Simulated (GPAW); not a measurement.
Records of electronic-structure calculations. Some values are withheld and marked by numbers in brackets.

Screening of a field by Al2O2 monolayer. The cell holds 4 atoms: 2 O and 2 Al. Its edges and angles: a = 2.948 Å, b = 2.948 Å, c = 21.987 Å, α = 90.0°, β = 90.0°, γ = 120.0°. Vacuum lies along c. The calculation used GPAW, PAW setups; slab in vacuum (and 2 further levels or steps) in GPAW 26.7.0, with mode pw, cutoff 500 eV, PBE, k mesh (12, 12), fermi-dirac smearing, smearing width 0.05 eV, nbands 200, dipole on, probe 6.8 Å, vac 9 Å in one of its runs. The work function, upper and lower face (Fermi level placed in the gap by the smearing) is 4.429 and 4.437 eV. The ionisation energy from the upper face (highest filled level on the mesh) is 5.04 eV and the electron affinity from the upper face (lowest empty Kohn-Sham level on the mesh) is 3.80 eV. The dipole along the normal is 3.2e-4 e Å, the induced dipole per field is [1] and the out-of-plane polarisability per area, α/(ε0 A) is 4.82 Å. It took 10 runs, 11 min in all on 1 thread of Arm Neoverse V2, shared host (the runs of this entry). The layer's cell and atoms come from the relaxation; spin-orbit coupling and temperature are left out.

```xyz
4
Lattice="2.9482 0.0000 0.0000 -1.4741 2.5532 0.0000 0.0000 0.0000 21.9867" Properties=species:S:1:pos:R:3
O     0.0000    1.7021    9.0000
Al    0.0000    0.0000    9.6809
Al    0.0000    0.0000   12.3059
O     0.0000    1.7021   12.9867
```

Q: Give the missing entries.

[1] induced dipole per field (Al2O2 monolayer): 0.200 e Å per V/Å. The field induces 0.200 e Å per V/Å, a polarisable thickness α/(ε0 A) of 4.82 Å beside 3.99 Å between the outermost nuclei. A perfect conductor would give the distance between its two image planes; a dielectric of thickness t gives t(1 - 1/ε).

[Logs are printed without paths, hosts, clocks, repeated set-up lines and the standing remarks that a program may print on its own settings, such as how far it seeks lower states.]

[Hosts, paths, dates, database ids (printed as entryN), source tags and the programs' standing remarks are cut or masked in the printed files.]
